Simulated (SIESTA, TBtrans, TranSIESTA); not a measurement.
# Transport through Si chain with one Au atom in line, part 3 of 4

Wanted: T(E) and the current-voltage curve of Si chain with one Au atom in line. The current runs along the third cell vector; the first and last atoms are layers of the leads.

SIESTA 5.4.2, TranSIESTA 5.4.2 and TBtrans 5.4.2; PBEsol, numerical atomic orbitals (DZP), PseudoDojo norm-conserving files converted to PSML; Green functions with half-infinite leads (the session's first sound run).

So far, transmission at the Fermi level: step 4 (transmission at zero bias, case first run) 1.28. Also open channels of the lead: step 4 3.00.

### Step 6. Transmission and current under bias, bias 0.1 V

This step: PBEsol, numerical atomic orbitals (DZP), PseudoDojo norm-conserving files converted to PSML; open system by non-equilibrium Green functions (TBtrans 5.4.2).

The transmission is formed anew from the Hamiltonian under bias, and the current is its integral weighted by the difference of the leads' Fermi functions.

File TBT.fdf:

```
TS.Voltage 0.1 eV
%block TBT.k
  1 0 0 0.0
  0 1 0 0.0
  0 0 1 0.0
%endblock TBT.k
%block TBT.Contour.line
  from -2.0125 eV to 2.0125 eV
  delta 0.025 eV
  method mid-rule
%endblock TBT.Contour.line
TBT.T.Bulk true
TBT.DOS.Gf true
TBT.T.Eig 3
TBT.Elecs.Eta 0.0001 eV
TBT.DOS.A true
TBT.Current.Orb true
%include DEV.fdf
```

The run is started by

```console
$ OMP_NUM_THREADS=1 mpirun -n 2 tbtrans TBT.fdf > main.tbt0.1.out
```

The program printed:

```text
[set-up: chosen lines alone; mixer, timer, moment and ruler lines and repeats of a warning are left out throughout]
                           *  WELCOME TO TBtrans  *
reinit: Reading from file TBT.fdf
reinit: System Label: DEV
tbt: Number of transport k-points = 1
tbt: Electronic temperature (reference)             =  300.0000 K
tbt: Voltage                                        =    0.1000 Volts
tbt:           >> Electrodes <<
tbt: >> Left
tbt:   Chemical shift                               =    0.050000 eV
tbt:   Electronic temperature                       =  300.000000 K
tbt:   Electrode self-energy imaginary Eta          =  0.1000E-03 eV
tbt: >> Right
tbt:   Chemical shift                               =   -0.050000 eV
tbt:   Electronic temperature                       =  300.000000 K
tbt:   Electrode self-energy imaginary Eta          =  0.1000E-03 eV
ts:              >> TBtrans contour <<
 Left principal cell is perfect!
 Right principal cell is perfect!
Region (5): [A]-device
  [ 5 -- 9 ]
  [ 1 -- 4 ]
  [ 5 -- 7 ]
  [ 10 -- 13 ]
  [ 7 -- 9 ]
Region (2): [TRI] device region
tbt: [memory] sum of electrode and sparse: 721.723 kB
tbt: Estimated file size of DEV.TBT.nc: 2.794 MB
[...]
Currents (ensure entire Fermi function window):
Left -> Right, V [V] / I [A]: 0.100000     V / 0.496231E-05 A
Left -> Right, V [V] / P [W]: 0.100000     V / -.242127E-06 W
```

It took 3 s on 2 MPI ranks of Arm Neoverse N1, shared host; peak memory 0.19 GiB.

Numbers from this step:

| Property | Result |
| --- | --- |
| transmission at the Fermi level | 1.282 |
| current | 9.92e-6 A, both spins |

One spin; bias 0.1 V; set to 0 where a lead has no channel. Transmission against energy, zero at the mean Fermi level:

| energy (eV) | transmission |
| --- | --- |
| -2.000 | 0 |
| -1.900 | 0 |
| -1.800 | 0 |
| -1.700 | 0 |
| -1.600 | 0 |
| -1.500 | 0 |
| -1.400 | 0 |
| -1.300 | 0 |
| -1.200 | 0.0917 |
| -1.100 | 0.181 |
| -1.000 | 0.274 |
| -0.900 | 0.367 |
| -0.800 | 0.532 |
| -0.700 | 0.671 |
| -0.600 | 0.797 |
| -0.500 | 0.908 |
| -0.400 | 1.01 |
| -0.300 | 1.09 |
| -0.200 | 1.16 |
| -0.100 | 1.23 |
| 0.000 | 1.28 |
| 0.100 | 1.33 |
| 0.200 | 1.37 |
| 0.300 | 1.41 |
| 0.400 | 1.44 |
| 0.500 | 1.47 |
| 0.600 | 1.50 |
| 0.700 | 1.52 |
| 0.800 | 1.55 |
| 0.900 | 1.57 |
| 1.000 | 1.60 |
| 1.100 | 1.62 |
| 1.200 | 1.64 |
| 1.300 | 1.66 |
| 1.400 | 1.69 |
| 1.500 | 1.71 |
| 1.600 | 1.73 |
| 1.700 | 1.76 |
| 1.800 | 1.78 |
| 1.900 | 1.81 |
| 2.000 | 1.83 |

The current is 9.92 μA for both spins, so I/V is 1.28 G0. TBtrans prints one spin, half of that. By hand: Landauer's sum over the window from -0.05 to 0.05 eV: T at five even points is 1.26, 1.27, 1.28, 1.29, 1.31, Simpson's rule gives a mean of 1.28, and I ≈ 77.48 µS × 1.28 × 0.1 V = 9.93 μA, with sharp Fermi edges.

### Step 7. Self-consistent junction under bias, bias 0.2 V

This step: PBEsol, numerical atomic orbitals (DZP), PseudoDojo norm-conserving files converted to PSML; open system by non-equilibrium Green functions (TranSIESTA 5.4.2).

The bias moves on to 0.2 V from the last converged density.

File DEV.fdf:

```
SystemLabel DEV
NumberOfAtoms 13
NumberOfSpecies 2
%block ChemicalSpeciesLabel
  1 14 Si
  2 79 Au
%endblock ChemicalSpeciesLabel
LatticeConstant 1.0 Ang
%block LatticeVectors
  9.000000 0.000000 0.000000
  0.000000 9.000000 0.000000
  0.000000 0.000000 28.884800
%endblock LatticeVectors
AtomicCoordinatesFormat Ang
%block AtomicCoordinatesAndAtomicSpecies
  4.500000 4.500000 1.100000 1
  4.500000 4.500000 3.300000 1
  4.500000 4.500000 5.500000 1
  4.500000 4.500000 7.700000 1
  4.500000 4.500000 9.900000 1
  4.500000 4.500000 12.100000 1
  4.500000 4.500000 14.442400 2
  4.500000 4.500000 16.784800 1
  4.500000 4.500000 18.984800 1
  4.500000 4.500000 21.184800 1
  4.500000 4.500000 23.384800 1
  4.500000 4.500000 25.584800 1
  4.500000 4.500000 27.784800 1
%endblock AtomicCoordinatesAndAtomicSpecies
XC.Functional GGA
XC.Authors PBEsol
PAO.BasisSize DZP
PAO.EnergyShift 0.01 Ry
PAO.SplitNorm 0.15
Mesh.Cutoff 300 Ry
ElectronicTemperature 300 K
Spin non-polarized
MaxSCFIterations 120
SCF.MustConverge true
SCF.DM.Tolerance 0.002
SCF.H.Tolerance 0.03 eV
TS.SCF.DM.Tolerance 0.0001
TS.SCF.H.Tolerance 3.675e-04 Ry
SCF.Mixer.Method Pulay
SCF.Mixer.Weight 0.1
SCF.Mixer.History 4
WriteMullikenPop 1
%block kgrid.MonkhorstPack
  1 0 0 0.0
  0 1 0 0.0
  0 0 6 0.0
%endblock kgrid.MonkhorstPack
%block TS.Elecs
  Left
  Right
%endblock TS.Elecs
%block TS.Elec.Left
  HS ELEC.TSHS
  DM-init bulk
  chemical-potential Left
  semi-inf-direction -A3
  electrode-position 1
  bulk true
  Eta 0.0001 eV
  Out-of-core true
  tbt.Out-of-core false
%endblock TS.Elec.Left
%block TS.Elec.Right
  HS ELEC.TSHS
  DM-init bulk
  chemical-potential Right
  semi-inf-direction +A3
  electrode-position end -1
  bulk true
  Eta 0.0001 eV
  Out-of-core true
  tbt.Out-of-core false
%endblock TS.Elec.Right
%block TS.ChemPots
  Left
  Right
%endblock TS.ChemPots
%block TS.ChemPot.Left
  mu V/2
  contour.eq
    begin
      C-Left
      T-Left
    end
%endblock TS.ChemPot.Left
%block TS.Contour.C-Left
  part circle
  from -130.0 eV + V/2 to -10 kT + V/2
  points 40
  method g-legendre
%endblock TS.Contour.C-Left
%block TS.Contour.T-Left
  part tail
  from prev to inf
  points 10
  method g-fermi
%endblock TS.Contour.T-Left
%block TS.ChemPot.Right
  mu -V/2
  contour.eq
    begin
      C-Right
      T-Right
    end
%endblock TS.ChemPot.Right
%block TS.Contour.C-Right
  part circle
  from -130.0 eV - V/2 to -10 kT - V/2
  points 40
  method g-legendre
%endblock TS.Contour.C-Right
%block TS.Contour.T-Right
  part tail
  from prev to inf
  points 10
  method g-fermi
%endblock TS.Contour.T-Right
TS.Elecs.Neglect.Principal true
TS.Contours.Eq.Pole 2.5 eV
%block TS.Contours.nEq
  neq
%endblock TS.Contours.nEq
%block TS.Contour.nEq.neq
  part line
  from -|V|/2 - 5 kT to |V|/2 + 5 kT
  delta 0.02 eV
  method mid-rule
%endblock TS.Contour.nEq.neq
SaveElectrostaticPotential true
DM.UseSaveDM true
SolutionMethod transiesta
TS.Voltage 0.2 eV
TS.SCF.dQ.Converge false
TS.Contours.nEq.Eta 0.005 eV
```

The run is started by

```console
$ OMP_NUM_THREADS=1 mpirun -n 2 siesta DEV.fdf > main.scf0.2.out
```

The program printed:

```text
[...]
initatomlists: Number of atoms, orbitals, and projectors:     13   175   241
siesta: k-grid: Number of k-points = 4
ts: Voltage                                         =    0.2000 Volts
Attempting to read DM, EDM from TSDE file... Succeeded...
InitMesh: MESH = 96 x 96 x 320 = 2949120
[...]
iscf     Eharris(eV)        E_KS(eV)     FreeEng(eV)     dDmax    Ef(eV) dHmax(eV)
[...]
ts-scf:    6    -5803.974802    -5803.971976    -5803.971976  0.001184 -4.742309  0.002840
ts-q:    33.670    14.643     1.332    14.643     1.346 -0.896E-02
[...]
ts-q:    33.670    14.643     1.332    14.643     1.346 -0.895E-02
ts-scf:    9    -5803.970619    -5803.970808    -5803.970808  0.000018 -4.742309  0.000955
[...]
SCF Convergence by DM+H criterion
max |DM_out - DM_in|         :     0.0000181710
max |H_out - H_in|      (eV) :     0.0009552303
     Q(TS) - Q(dev)          :    -0.0089496258
SCF cycle converged after 9 iterations
Total charge                  [Q]  :     66.99105
Excess charge                [dQ]  : -8.94963E-03
siesta:         Total =   -5360.253905
siesta:         Fermi =      -4.742309
dhscf: Vacuum level (max, mean) =    0.056512   -0.107877 eV
Job completed
```

Elapsed: 35 s, on 2 MPI ranks; peak memory 0.77 GiB.

Electrostatic, mean over the points within 1.5 Å of the atoms' projections. Potential energy less that at 0 V, bias 0.2 V against z:

| z (Å) | potential energy less that at 0 V, bias 0.2 V (eV) |
| --- | --- |
| 0 | 0.100 |
| 1 | 0.0968 |
| 2 | 0.0936 |
| 3 | 0.0905 |
| 4 | 0.0878 |
| 5 | 0.0860 |
| 6 | 0.0863 |
| 7 | 0.0925 |
| 8 | 0.0995 |
| 9 | 0.0691 |
| 10 | 0.0451 |
| 11 | 0.0708 |
| 12 | 0.0771 |
| 13 | 0.0402 |
| 14 | 0.00946 |
| 15 | -0.0162 |
| 16 | -0.0481 |
| 17 | -0.0829 |
| 18 | -0.0689 |
| 19 | -0.0491 |
| 20 | -0.0761 |
| 21 | -0.100 |
| 22 | -0.0922 |
| 23 | -0.0871 |
| 24 | -0.0871 |
| 25 | -0.0890 |
| 26 | -0.0916 |
| 27 | -0.0946 |
| 28 | -0.0978 |

The open region is not held to a fixed charge; it ends 0.0089 electron under neutrality, which is small. Over a third of the bias falls in the electrode layers or within 2 Å of them; a longer scattering region was not tried.

### Step 8. Transmission and current under bias, bias 0.2 V

This step: PBEsol, numerical atomic orbitals (DZP), PseudoDojo norm-conserving files converted to PSML; open system by non-equilibrium Green functions (TBtrans 5.4.2).

Changes to TBT.fdf since step 6:

```diff
@@ -1,2 +1,2 @@
-TS.Voltage 0.1 eV
+TS.Voltage 0.2 eV
 %block TBT.k
```

The run is started by

```console
$ OMP_NUM_THREADS=1 mpirun -n 2 tbtrans TBT.fdf > main.tbt0.2.out
```

The program printed:

```text
[set-up: chosen lines alone; mixer, timer, moment and ruler lines and repeats of a warning are left out throughout]
                           *  WELCOME TO TBtrans  *
reinit: Reading from file TBT.fdf
reinit: System Label: DEV
tbt: Number of transport k-points = 1
tbt: Electronic temperature (reference)             =  300.0000 K
tbt: Voltage                                        =    0.2000 Volts
tbt:           >> Electrodes <<
tbt: >> Left
tbt:   Chemical shift                               =    0.100000 eV
tbt:   Electronic temperature                       =  300.000000 K
[...]
tbt:   Chemical shift                               =   -0.100000 eV
tbt:   Electronic temperature                       =  300.000000 K
tbt:   Electrode self-energy imaginary Eta          =  0.1000E-03 eV
ts:              >> TBtrans contour <<
 Left principal cell is perfect!
 Right principal cell is perfect!
Region (5): [A]-device
  [ 5 -- 9 ]
  [ 1 -- 4 ]
  [ 5 -- 7 ]
  [ 10 -- 13 ]
  [ 7 -- 9 ]
Region (2): [TRI] device region
tbt: [memory] sum of electrode and sparse: 721.723 kB
tbt: Estimated file size of DEV.TBT.nc: 2.794 MB
[...]
Currents (ensure entire Fermi function window):
Left -> Right, V [V] / I [A]: 0.200000     V / 0.989334E-05 A
Left -> Right, V [V] / P [W]: 0.200000     V / -.967345E-06 W
```

Elapsed: 3 s, on 2 MPI ranks; peak memory 0.19 GiB.

One spin; bias 0.2 V; set to 0 where a lead has no channel. The transmission by energy, zero at the mean Fermi level:

```
energy (eV)  transmission
     -2.000             0
     -1.800             0
     -1.600             0
     -1.400             0
     -1.200        0.0723
     -1.000         0.278
     -0.800         0.519
     -0.600         0.794
     -0.400          1.00
     -0.200          1.16
      0.000          1.28
      0.200          1.37
      0.400          1.44
      0.600          1.50
      0.800          1.55
      1.000          1.60
      1.200          1.64
      1.400          1.69
      1.600          1.74
      1.800          1.78
      2.000          1.83
```

The current is 19.8 μA for both spins, so I/V is 1.28 G0. TBtrans prints one spin, half of that.

### Step 9. Self-consistent junction under bias, bias 0.4 V

This step: PBEsol, numerical atomic orbitals (DZP), PseudoDojo norm-conserving files converted to PSML; open system by non-equilibrium Green functions (TranSIESTA 5.4.2).

The bias moves on to 0.4 V from the last converged density.

Changes to DEV.fdf since step 7:

```diff
@@ -136,3 +136,3 @@
 SolutionMethod transiesta
-TS.Voltage 0.2 eV
+TS.Voltage 0.4 eV
 TS.SCF.dQ.Converge false
```

The run is started by

```console
$ OMP_NUM_THREADS=1 mpirun -n 2 siesta DEV.fdf > main.scf0.4.out
```

The program printed:

```text
[...]
initatomlists: Number of atoms, orbitals, and projectors:     13   175   241
siesta: k-grid: Number of k-points = 4
ts: Voltage                                         =    0.4000 Volts
Attempting to read DM, EDM from TSDE file... Succeeded...
InitMesh: MESH = 96 x 96 x 320 = 2949120
[...]
iscf     Eharris(eV)        E_KS(eV)     FreeEng(eV)     dDmax    Ef(eV) dHmax(eV)
[...]
ts-scf:    7    -5803.933135    -5803.936271    -5803.936271  0.001339 -4.742309  0.004555
ts-q:    33.672    14.643     1.324    14.643     1.351 -0.991E-02
[...]
ts-q:    33.672    14.643     1.324    14.643     1.352 -0.966E-02
ts-scf:   10    -5803.938516    -5803.937057    -5803.937057  0.000061 -4.742309  0.002922
[...]
SCF Convergence by DM+H criterion
max |DM_out - DM_in|         :     0.0000607407
max |H_out - H_in|      (eV) :     0.0029224080
     Q(TS) - Q(dev)          :    -0.0096604600
SCF cycle converged after 10 iterations
Total charge                  [Q]  :     66.99034
Excess charge                [dQ]  : -9.66046E-03
siesta:         Total =   -5360.220154
siesta:         Fermi =      -4.742309
dhscf: Vacuum level (max, mean) =    0.156512   -0.109590 eV
Job completed
```

The job ended after 38 s (2 MPI ranks; peak memory 0.77 GiB).

Electrostatic, mean over the points within 1.5 Å of the atoms' projections. Table of potential energy less that at 0 V, bias 0.4 V by z:

```
z (Å)  potential energy less that at 0 V, bias 0.4 V (eV)
    0                                               0.200
    1                                               0.194
    2                                               0.187
    3                                               0.181
    4                                               0.175
    5                                               0.172
    6                                               0.172
    7                                               0.184
    8                                               0.199
    9                                               0.137
   10                                              0.0877
   11                                               0.142
   12                                               0.153
   13                                              0.0785
   14                                              0.0167
   15                                             -0.0352
   16                                             -0.0996
   17                                              -0.168
   18                                              -0.139
   19                                              -0.103
   20                                              -0.154
   21                                              -0.200
   22                                              -0.185
   23                                              -0.175
   24                                              -0.175
   25                                              -0.178
   26                                              -0.183
   27                                              -0.189
   28                                              -0.196
```

The open region is not held to a fixed charge; it ends 0.0097 electron under neutrality, which is small. Over a third of the bias falls in the electrode layers or within 2 Å of them; a longer scattering region was not tried.

### Step 10. Transmission and current under bias, bias 0.4 V

This step: PBEsol, numerical atomic orbitals (DZP), PseudoDojo norm-conserving files converted to PSML; open system by non-equilibrium Green functions (TBtrans 5.4.2).

Changes to TBT.fdf since step 8:

```diff
@@ -1,2 +1,2 @@
-TS.Voltage 0.2 eV
+TS.Voltage 0.4 eV
 %block TBT.k
```

The run is started by

```console
$ OMP_NUM_THREADS=1 mpirun -n 2 tbtrans TBT.fdf > main.tbt0.4.out
```

The program printed:

```text
[set-up: chosen lines alone; mixer, timer, moment and ruler lines and repeats of a warning are left out throughout]
                           *  WELCOME TO TBtrans  *
reinit: Reading from file TBT.fdf
reinit: System Label: DEV
tbt: Number of transport k-points = 1
tbt: Electronic temperature (reference)             =  300.0000 K
tbt: Voltage                                        =    0.4000 Volts
tbt:           >> Electrodes <<
tbt: >> Left
tbt:   Chemical shift                               =    0.200000 eV
tbt:   Electronic temperature                       =  300.000000 K
[...]
tbt:   Chemical shift                               =   -0.200000 eV
tbt:   Electronic temperature                       =  300.000000 K
tbt:   Electrode self-energy imaginary Eta          =  0.1000E-03 eV
ts:              >> TBtrans contour <<
 Left principal cell is perfect!
 Right principal cell is perfect!
Region (5): [A]-device
  [ 5 -- 9 ]
  [ 1 -- 4 ]
  [ 5 -- 7 ]
  [ 10 -- 13 ]
  [ 7 -- 9 ]
Region (2): [TRI] device region
tbt: [memory] sum of electrode and sparse: 721.723 kB
tbt: Estimated file size of DEV.TBT.nc: 2.794 MB
[...]
Currents (ensure entire Fermi function window):
Left -> Right, V [V] / I [A]: 0.400000     V / 0.195405E-04 A
Left -> Right, V [V] / P [W]: 0.400000     V / -.378146E-05 W
```

It took 3 s on 2 MPI ranks; peak memory 0.2 GiB.

One spin; bias 0.4 V; set to 0 where a lead has no channel. Table of transmission by energy, zero at the mean Fermi level:

```csv
energy (eV),transmission
-2.000,0
-1.900,0
-1.800,0
-1.700,0
-1.600,0
-1.500,0
-1.400,0
-1.300,0
-1.200,0
-1.100,0.144
-1.000,0.292
-0.900,0.396
-0.800,0.483
-0.700,0.636
-0.600,0.779
-0.500,0.894
-0.400,0.991
-0.300,1.07
-0.200,1.15
-0.100,1.21
0.000,1.27
0.100,1.31
0.200,1.36
0.300,1.40
0.400,1.43
0.500,1.46
0.600,1.49
0.700,1.52
0.800,1.55
0.900,1.57
1.000,1.60
1.100,1.62
1.200,1.65
1.300,1.67
1.400,1.69
1.500,1.72
1.600,1.74
1.700,1.77
1.800,1.79
1.900,1.81
2.000,1.84
```

The current is 39.1 μA for both spins, so I/V is 1.26 G0. TBtrans prints one spin, half of that.

[end of part 3 of 4]

[Logs are printed without paths, hosts, clocks, repeated set-up lines and the standing remarks that a program may print on its own settings, such as how far it seeks lower states.]

[Hosts, paths, dates, database ids (printed as entryN), source tags and the programs' standing remarks are cut or masked in the printed files.]

[The hand estimate by Mott's formula is printed only where it lies within 25 % of the full integral.]
